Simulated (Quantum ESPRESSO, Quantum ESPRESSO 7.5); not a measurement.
## antimonene, 1 layer, rectangular cell, stepped through strain along the first axis

Wanted: a table for antimonene, 1 layer, rectangular cell against strain along the first axis, and what can be fitted to it.

Program: Quantum ESPRESSO 7.5. Level of theory: plane-wave DFT, PBE, GBRV ultrasoft pseudopotentials. Results are calculated unless marked as measured.

Report form: the programs' logs are mostly left out.

### 1. Set-up

The cell holds 4 atoms: 4 Sb. Its edges and angles: a = 4.120 Å, b = 7.136 Å, c = 16.650 Å, α = 90.0°, β = 90.0°, γ = 90.0°. It derives from Sb. Vacuum lies along c.

Set-up: Cell and atoms are first relaxed; each strained cell is then held, the other axis too, and the atoms relax in it. A periodic run with 15 Å of vacuum in the starting cell gives the vacuum levels, and bands follow along a path.

Members -2, -1, 0, 1 and 2 took the same steps and show in the table alone.

### 2. Relaxing cell and ions of the reference

What the set-up leaves free in this member is relaxed.

Input file ref.relax.in:

```
&control
  prefix = 'ref.relax'
  outdir = './out'
  pseudo_dir = './pseudo'
  nstep = 80
  forc_conv_thr = 0.0004
  calculation = 'vc-relax'
  etot_conv_thr = 1e-06
/
&system
  ibrav = 0
  nat = 4
  ntyp = 1
  ecutwfc = 50
  ecutrho = 250
  occupations = 'smearing'
  smearing = 'fd'
  degauss = 0.004
/
&electrons
  conv_thr = 1e-09
  mixing_beta = 0.4
  electron_maxstep = 120
  mixing_mode = 'plain'
/
&ions
/
&cell
  cell_dofree = '2Dxy'
  press_conv_thr = 0.3
/
ATOMIC_SPECIES
  Sb  121.7600  sb_pbe_v1.4.uspp.F.UPF
CELL_PARAMETERS angstrom
  4.12000000000000 0.00000000000000 0.00000000000000
  0.00000000000000 7.13604932718377 0.00000000000000
  0.00000000000000 0.00000000000000 16.65000000000000
ATOMIC_POSITIONS crystal
  Sb  0.500000000000 0.166666666600 0.450450450450
  Sb  0.000000000000 0.666666666600 0.450450450450
  Sb  0.000000000000 0.333333333400 0.549549549550
  Sb  0.500000000000 0.833333333400 0.549549549550
K_POINTS automatic
  8 4 1 0 0 0
```

On the command line:

```sh
OMP_NUM_THREADS=1 mpirun -n 4 pw.x -nk 2 -in ref.relax.in > ref.relax.out
```

Run time: 4.9 min. Hardware: 4 MPI ranks of Arm Neoverse V1, shared host; peak memory 1.2 GiB; 19 min of CPU time.

Step by step:

```csv
step,energy less that of the first step (eV),largest force (eV/Å),volume (Å³)
1,0.0000,0.1142,489.52
2,-0.0009,0.0714,489.40
3,-0.0015,0.0248,489.25
4,-0.0015,0.0013,489.16
5,-0.0015,0.0010,489.15
6,-0.0013,0.0004,489.15
```

| cell as run | before | after | change |
| --- | --- | --- | --- |
| a (Å) | 4.120 | 4.119 | -0.0 % |
| b (Å) | 7.136 | 7.133 | -0.0 % |

The relaxed structure:

```cif
data_structure
_symmetry_space_group_name_H-M 'P 1'
_symmetry_Int_Tables_number 1
_cell_length_a 4.1187
_cell_length_b 7.1329
_cell_length_c 16.6500
_cell_angle_alpha 90.000
_cell_angle_beta 90.000
_cell_angle_gamma 90.000
_cell_volume 489.15
loop_
_atom_site_label
_atom_site_type_symbol
_atom_site_fract_x
_atom_site_fract_y
_atom_site_fract_z
_atom_site_occupancy
Sb1 Sb 0.50000 0.16664 0.45083 1
Sb2 Sb 0.00000 0.66664 0.45083 1
Sb3 Sb 0.00000 0.33336 0.54917 1
Sb4 Sb 0.50000 0.83336 0.54917 1
```

 The last row is no step: it is a fresh SCF in the final cell with a new plane-wave basis, +0 meV from the row before.

This step gave:

```
free energy  : -10065.2882 eV
Fermi energy : -0.6412 eV
```

### 3. Relaxing the ions, -4 %

Input file m0.relax.in:

```
&control
  prefix = 'm0.relax'
  outdir = './out'
  pseudo_dir = './pseudo'
  nstep = 40
  forc_conv_thr = 0.0003
  calculation = 'relax'
  tstress = .true.
/
&system
  ibrav = 0
  nat = 4
  ntyp = 1
  ecutwfc = 50
  ecutrho = 250
  occupations = 'smearing'
  smearing = 'fd'
  degauss = 0.002
/
&electrons
  conv_thr = 1e-09
  mixing_beta = 0.4
  electron_maxstep = 120
  mixing_mode = 'plain'
/
&ions
/
ATOMIC_SPECIES
  Sb  121.7600  sb_pbe_v1.4.uspp.F.UPF
CELL_PARAMETERS angstrom
  3.95397254304000 0.00000000000000 0.00000000000000
  0.00000000000000 7.13289968800000 0.00000000000000
  0.00000000000000 0.00000000000000 16.65000000000000
ATOMIC_POSITIONS crystal
  Sb  0.500000000000 0.166642869700 0.450828835200
  Sb  0.000000000000 0.666640176400 0.450828367900
  Sb  0.000000000000 0.333359823600 0.549171632100
  Sb  0.500000000000 0.833357130300 0.549171164800
K_POINTS automatic
  8 4 1 0 0 0
```

On the command line:

```sh
OMP_NUM_THREADS=1 mpirun -n 4 pw.x -nk 2 -in m0.relax.in > m0.relax.out
```

The job ended after 5 min (4 MPI ranks; peak memory 1.1 GiB).

Step by step:

| step | energy less that of the first step (eV) | largest force (eV/Å) |
| --- | --- | --- |
| 1 | 0.0000 | 0.3412 |
| 2 | -0.0078 | 0.2143 |
| 3 | -0.0123 | 0.0849 |
| 4 | -0.0132 | 0.0299 |
| 5 | -0.0133 | 0.0222 |
| 6 | -0.0133 | 0.0108 |
| 7 | -0.0134 | 0.0007 |

The atoms that moved most (Å):

```
atom     dx      dy      dz  length
 Sb3  0.000   0.014   0.015   0.020
 Sb2  0.000  -0.014  -0.015   0.020
 Sb1  0.000  -0.014  -0.015   0.020
 Sb4  0.000   0.014   0.015   0.020
```

Final coordinates:

```xyz
4
Lattice="3.9540 0.0000 0.0000 0.0000 7.1329 0.0000 0.0000 0.0000 16.6500" Properties=species:S:1:pos:R:3
Sb    1.9770    1.1747    7.4915
Sb    0.0000    4.7411    7.4915
Sb    0.0000    2.3918    9.1585
Sb    1.9770    5.9582    9.1585
```

The relaxation lowers the energy by 3 meV an atom.

Numbers from this step:

```
free energy  : -10065.2313 eV
Fermi energy : -0.2716 eV
```

### 4. SCF with pw.x, -4 %

The self-consistent run of this member.

Input file m0.scf.in:

```
&control
  prefix = 'm0.scf'
  outdir = './out'
  pseudo_dir = './pseudo'
  calculation = 'scf'
  tprnfor = .true.
/
&system
  ibrav = 0
  nat = 4
  ntyp = 1
  ecutwfc = 40
  ecutrho = 200
  occupations = 'smearing'
  smearing = 'fd'
  degauss = 0.002
  nbnd = 34
/
&electrons
  conv_thr = 1e-09
  mixing_beta = 0.4
  electron_maxstep = 120
  mixing_mode = 'plain'
/
ATOMIC_SPECIES
  Sb  121.7600  sb_pbe_v1.4.uspp.F.UPF
CELL_PARAMETERS angstrom
  3.95397254304000 0.00000000000000 0.00000000000000
  0.00000000000000 7.13289968800000 0.00000000000000
  0.00000000000000 0.00000000000000 16.65000000000000
ATOMIC_POSITIONS crystal
  Sb  0.500000000000 0.164685249200 0.449940269200
  Sb  0.000000000000 0.664683617300 0.449939359900
  Sb  0.000000000000 0.335316382700 0.550060640100
  Sb  0.500000000000 0.835314750800 0.550059730800
K_POINTS automatic
  8 4 1 0 0 0
```

On the command line:

```sh
OMP_NUM_THREADS=1 mpirun -n 4 pw.x -nk 2 -in m0.scf.in > m0.scf.out
```

It took 49 s on 4 MPI ranks; peak memory 0.53 GiB.

Read from the output:

- free energy: -10065.1851 eV
- Fermi energy: -0.2685 eV
- valence top, on the run's zero: -0.7135 eV
- conduction bottom, on the run's zero: 0.2159 eV
- gap by band count: 0.9294 eV

### 5. Electrostatic potential, -4 %

plot_num = 11 writes the bare and Hartree potential, from which vacuum levels or, in a crystal, the mean potential are read.

Input file m0.pot.in:

```
&inputpp
  prefix = 'm0.scf'
  outdir = './out'
  filplot = 'm0.pot.dat'
  plot_num = 11
/
```

On the command line:

```sh
OMP_NUM_THREADS=1 mpirun -n 4 pp.x -in m0.pot.in > m0.pot.out
```

Elapsed: 1.1 s, on 4 MPI ranks; peak memory 0.15 GiB; 4 s of CPU time.

Read from the output:

```
slope of the potential above                                          : 2.17e-4 eV/Å
upper vacuum line continued to the top atoms, over the valence top    : 4.393 eV
slope of the potential below                                          : -1.81e-4 eV/Å
lower vacuum line continued to the bottom atoms, over the valence top : 4.394 eV
vacuum level at the upper face over the valence top of the mesh       : 4.395 eV
vacuum level at the lower face over the valence top of the mesh       : 4.395 eV
```

Electrostatic potential energy of an electron; zero at the highest filled level of the SCF mesh. Table of potential energy, planar mean by z:

z (Å), potential energy, planar mean (eV) and a bar from the least value:
```
      0.0        4.4 ##############################
      0.5        4.4 ##############################
      1.0        4.4 ##############################
      1.5        4.4 ##############################
      2.0        4.4 ##############################
      2.5        4.4 ##############################
      3.0        4.4 ##############################
      3.5        4.4 ##############################
      4.0        4.4 ##############################
      4.5        4.4 ##############################
      5.0        4.3 ##############################
      5.5        4.1 #############################
      6.0        3.5 ############################
      6.5        1.0 #######################
      7.0       -6.0 #########
      7.5      -10.7 
      8.0       -7.5 ######
      8.5       -6.1 #########
      9.0      -10.3 #
      9.5       -8.1 #####
     10.0       -0.6 ####################
     10.5        3.0 ###########################
     11.0        4.0 #############################
     11.5        4.3 ##############################
     12.0        4.4 ##############################
     12.5        4.4 ##############################
     13.0        4.4 ##############################
     13.5        4.4 ##############################
     14.0        4.4 ##############################
     14.5        4.4 ##############################
     15.0        4.4 ##############################
     15.5        4.4 ##############################
     16.0        4.4 ##############################
     16.5        4.4 ##############################
```

### 6. Band structure, -4 %

Bands along a path place the edges.

m0.bands.in is the input of step 4 with these lines changed:

```diff
@@ -1,7 +1,6 @@
 &control
-  prefix = 'm0.scf'
+  prefix = 'm0.bands'
   outdir = './out'
   pseudo_dir = './pseudo'
-  calculation = 'scf'
-  tprnfor = .true.
+  calculation = 'bands'
 /
@@ -16,6 +15,6 @@
   degauss = 0.002
-  nbnd = 34
+  nbnd = 36
 /
 &electrons
-  conv_thr = 1e-09
+  conv_thr = 1e-07
   mixing_beta = 0.4
@@ -35,3 +34,8 @@
   Sb  0.500000000000 0.835314750800 0.550059730800
-K_POINTS automatic
-  8 4 1 0 0 0
+K_POINTS crystal_b
+5
+  0.0000000000 0.0000000000 0.0000000000 12
+  0.5000000000 0.0000000000 0.0000000000 12
+  0.5000000000 0.5000000000 0.0000000000 12
+  0.0000000000 0.5000000000 0.0000000000 12
+  0.0000000000 0.0000000000 0.0000000000 1
```

On the command line:

```sh
cp -r out/m0.scf.save out/m0.bands.save
cp out/m0.scf.xml out/m0.bands.xml
OMP_NUM_THREADS=1 mpirun -n 4 pw.x -nk 4 -in m0.bands.in > m0.bands.out
```

Wall time 52 s (4 MPI ranks); peak memory 0.6 GiB.

Read from the output:

| Property | Result |
| --- | --- |
| conduction bottom, on the run's zero | 0.2637 eV |
| gap by band count | 0.9772 eV |

Band numbers count within the set of bands kept for display. The electronic bands at the labelled points (eV, zero at the highest filled level of the SCF mesh; v1 is the highest filled band, c1 the lowest empty one):

| point | v4 | v3 | v2 | v1 | c1 | c2 | c3 | c4 |
| --- | --- | --- | --- | --- | --- | --- | --- | --- |
| Γ | -1.56 | -1.18 | -0.36 | 0.00 | 1.45 | 1.58 | 1.94 | 2.54 |
| halfway | -2.55 | -2.03 | -1.50 | -0.93 | 1.20 | 1.75 | 2.31 | 2.90 |
| X | -3.00 | -3.00 | -1.48 | -1.48 | 1.53 | 1.53 | 2.29 | 2.29 |
| halfway | -2.55 | -2.55 | -1.69 | -1.69 | 1.66 | 1.66 | 2.16 | 2.16 |
| S | -2.04 | -2.04 | -1.88 | -1.88 | 1.23 | 1.23 | 1.95 | 1.95 |
| halfway | -2.38 | -2.38 | -1.11 | -1.11 | 1.48 | 1.48 | 2.56 | 2.56 |
| Y | -1.08 | -1.08 | -0.96 | -0.96 | 1.16 | 1.16 | 3.17 | 3.17 |
| halfway | -1.58 | -1.40 | -1.10 | -0.35 | 1.13 | 1.95 | 2.52 | 2.67 |
| Γ | -1.56 | -1.18 | -0.36 | 0.00 | 1.45 | 1.58 | 1.94 | 2.54 |

Along this path the valence top lies at Γ and the conduction bottom between Γ and X.

### 7. Relaxing the ions, -3 %

Input file m1.relax.in:

```
&control
  prefix = 'm1.relax'
  outdir = './out'
  pseudo_dir = './pseudo'
  nstep = 40
  forc_conv_thr = 0.0003
  calculation = 'relax'
  tstress = .true.
/
&system
  ibrav = 0
  nat = 4
  ntyp = 1
  ecutwfc = 50
  ecutrho = 250
  occupations = 'smearing'
  smearing = 'fd'
  degauss = 0.002
/
&electrons
  conv_thr = 1e-09
  mixing_beta = 0.4
  electron_maxstep = 120
  mixing_mode = 'plain'
/
&ions
/
ATOMIC_SPECIES
  Sb  121.7600  sb_pbe_v1.4.uspp.F.UPF
CELL_PARAMETERS angstrom
  3.99515975703000 0.00000000000000 0.00000000000000
  0.00000000000000 7.13289968800000 0.00000000000000
  0.00000000000000 0.00000000000000 16.65000000000000
ATOMIC_POSITIONS crystal
  Sb  0.500000000000 0.166642869700 0.450828835200
  Sb  0.000000000000 0.666640176400 0.450828367900
  Sb  0.000000000000 0.333359823600 0.549171632100
  Sb  0.500000000000 0.833357130300 0.549171164800
K_POINTS automatic
  8 4 1 0 0 0
```

On the command line:

```sh
OMP_NUM_THREADS=1 mpirun -n 4 pw.x -nk 2 -in m1.relax.in > m1.relax.out
```

The job ended after 4.4 min (4 MPI ranks; peak memory 1.2 GiB; 18 min of CPU time).

Step by step:

```csv
step,energy less that of the first step (eV),largest force (eV/Å)
1,0.0000,0.2468
2,-0.0041,0.1579
3,-0.0066,0.0664
4,-0.0071,0.0224
5,-0.0072,0.0167
6,-0.0072,0.0084
```

The atoms that moved most (Å):

```
atom     dx      dy      dz  length
 Sb1  0.000  -0.010  -0.011   0.015
 Sb4  0.000   0.010   0.011   0.015
 Sb3  0.000   0.010   0.011   0.015
 Sb2  0.000  -0.010  -0.011   0.015
```

The relaxation lowers the energy by 2 meV an atom.

Numbers from this step:

* free energy: -10065.2560 eV
* Fermi energy: -0.3671 eV

### 8. Self-consistent run, -3 %

Input file m1.scf.in:

```
&control
  prefix = 'm1.scf'
  outdir = './out'
  pseudo_dir = './pseudo'
  calculation = 'scf'
  tprnfor = .true.
/
&system
  ibrav = 0
  nat = 4
  ntyp = 1
  ecutwfc = 40
  ecutrho = 200
  occupations = 'smearing'
  smearing = 'fd'
  degauss = 0.002
  nbnd = 34
/
&electrons
  conv_thr = 1e-09
  mixing_beta = 0.4
  electron_maxstep = 120
  mixing_mode = 'plain'
/
ATOMIC_SPECIES
  Sb  121.7600  sb_pbe_v1.4.uspp.F.UPF
CELL_PARAMETERS angstrom
  3.99515975703000 0.00000000000000 0.00000000000000
  0.00000000000000 7.13289968800000 0.00000000000000
  0.00000000000000 0.00000000000000 16.65000000000000
ATOMIC_POSITIONS crystal
  Sb  0.500000000000 0.165261898500 0.450145263200
  Sb  0.000000000000 0.665260239100 0.450144793000
  Sb  0.000000000000 0.334739760900 0.549855207000
  Sb  0.500000000000 0.834738101500 0.549854736800
K_POINTS automatic
  8 4 1 0 0 0
```

On the command line:

```sh
OMP_NUM_THREADS=1 mpirun -n 4 pw.x -nk 2 -in m1.scf.in > m1.scf.out
```

Elapsed: 40 s, on 4 MPI ranks; peak memory 0.9 GiB; 2.7 min of CPU time.

Read from the output:

- free energy: -10065.2099 eV
- Fermi energy: -0.3609 eV
- valence top, on the run's zero: -0.8674 eV
- conduction bottom, on the run's zero: 0.1809 eV
- gap by band count: 1.048 eV

### 9. Relaxing the ions, 3 %

Input file m7.relax.in:

```
&control
  prefix = 'm7.relax'
  outdir = './out'
  pseudo_dir = './pseudo'
  nstep = 40
  forc_conv_thr = 0.0003
  calculation = 'relax'
  tstress = .true.
/
&system
  ibrav = 0
  nat = 4
  ntyp = 1
  ecutwfc = 50
  ecutrho = 250
  occupations = 'smearing'
  smearing = 'fd'
  degauss = 0.002
/
&electrons
  conv_thr = 1e-09
  mixing_beta = 0.4
  electron_maxstep = 120
  mixing_mode = 'plain'
/
&ions
/
ATOMIC_SPECIES
  Sb  121.7600  sb_pbe_v1.4.uspp.F.UPF
CELL_PARAMETERS angstrom
  4.24228304097000 0.00000000000000 0.00000000000000
  0.00000000000000 7.13289968800000 0.00000000000000
  0.00000000000000 0.00000000000000 16.65000000000000
ATOMIC_POSITIONS crystal
  Sb  0.500000000000 0.166642869700 0.450828835200
  Sb  0.000000000000 0.666640176400 0.450828367900
  Sb  0.000000000000 0.333359823600 0.549171632100
  Sb  0.500000000000 0.833357130300 0.549171164800
K_POINTS automatic
  8 4 1 0 0 0
```

On the command line:

```sh
OMP_NUM_THREADS=1 mpirun -n 4 pw.x -nk 2 -in m7.relax.in > m7.relax.out
```

Wall time 4.8 min (4 MPI ranks); peak memory 1.2 GiB; 19 min of CPU time.

Step by step:

| step | energy less that of the first step (eV) | largest force (eV/Å) |
| --- | --- | --- |
| 1 | 0.0000 | 0.2052 |
| 2 | -0.0029 | 0.1441 |
| 3 | -0.0050 | 0.0779 |
| 4 | -0.0058 | 0.0213 |
| 5 | -0.0059 | 0.0159 |
| 6 | -0.0059 | 0.0093 |

The atoms that moved most (Å):

| atom | dx | dy | dz | length |
| --- | --- | --- | --- | --- |
| Sb2 | 0.000 | 0.009 | 0.011 | 0.014 |
| Sb3 | 0.000 | -0.009 | -0.011 | 0.014 |
| Sb4 | 0.000 | -0.009 | -0.011 | 0.014 |
| Sb1 | 0.000 | 0.009 | 0.011 | 0.014 |

Final coordinates:

```cif
data_structure
_symmetry_space_group_name_H-M 'P 1'
_symmetry_Int_Tables_number 1
_cell_length_a 4.2423
_cell_length_b 7.1329
_cell_length_c 16.6500
_cell_angle_alpha 90.000
_cell_angle_beta 90.000
_cell_angle_gamma 90.000
_cell_volume 503.83
loop_
_atom_site_label
_atom_site_type_symbol
_atom_site_fract_x
_atom_site_fract_y
_atom_site_fract_z
_atom_site_occupancy
Sb1 Sb 0.50000 0.16790 0.45151 1
Sb2 Sb 0.00000 0.66790 0.45151 1
Sb3 Sb 0.00000 0.33210 0.54849 1
Sb4 Sb 0.50000 0.83210 0.54849 1
```

The relaxation lowers the energy by 1 meV an atom.

This step gave:

- free energy: -10065.2665 eV
- Fermi energy: -0.8569 eV

### 10. Self-consistent run, 3 %

Input file m7.scf.in:

```
&control
  prefix = 'm7.scf'
  outdir = './out'
  pseudo_dir = './pseudo'
  calculation = 'scf'
  tprnfor = .true.
/
&system
  ibrav = 0
  nat = 4
  ntyp = 1
  ecutwfc = 40
  ecutrho = 200
  occupations = 'smearing'
  smearing = 'fd'
  degauss = 0.002
  nbnd = 34
/
&electrons
  conv_thr = 1e-09
  mixing_beta = 0.4
  electron_maxstep = 120
  mixing_mode = 'plain'
/
ATOMIC_SPECIES
  Sb  121.7600  sb_pbe_v1.4.uspp.F.UPF
CELL_PARAMETERS angstrom
  4.24228304097000 0.00000000000000 0.00000000000000
  0.00000000000000 7.13289968800000 0.00000000000000
  0.00000000000000 0.00000000000000 16.65000000000000
ATOMIC_POSITIONS crystal
  Sb  0.500000000000 0.167895498500 0.451508394900
  Sb  0.000000000000 0.667897404100 0.451511223400
  Sb  0.000000000000 0.332102595900 0.548488776600
  Sb  0.500000000000 0.832104501500 0.548491605100
K_POINTS automatic
  8 4 1 0 0 0
```

On the command line:

```sh
OMP_NUM_THREADS=1 mpirun -n 4 pw.x -nk 2 -in m7.scf.in > m7.scf.out
```

The job ended after 50 s (4 MPI ranks; peak memory 0.55 GiB; 3.3 min of CPU time).

Read from the output:

```
free energy                          : -10065.2201 eV
Fermi energy                         : -0.7802 eV
valence top, on the run's zero       : -1.444 eV
conduction bottom, on the run's zero : -0.1796 eV
gap by band count                    : 1.265 eV
```

(Continued in part 2 of 2.)

[Logs are printed without paths, hosts, clocks, repeated set-up lines and the standing remarks that a program may print on its own settings, such as how far it seeks lower states.]

[Hosts, paths, dates, database ids (printed as entryN), source tags and the programs' standing remarks are cut or masked in the printed files.]

[Maps of the electrostatic potential energy from the unnamed code leave out the sawtooth potential of an applied field or a dipole correction, so their vacuum need not be flat; planar profiles and work functions include it.]
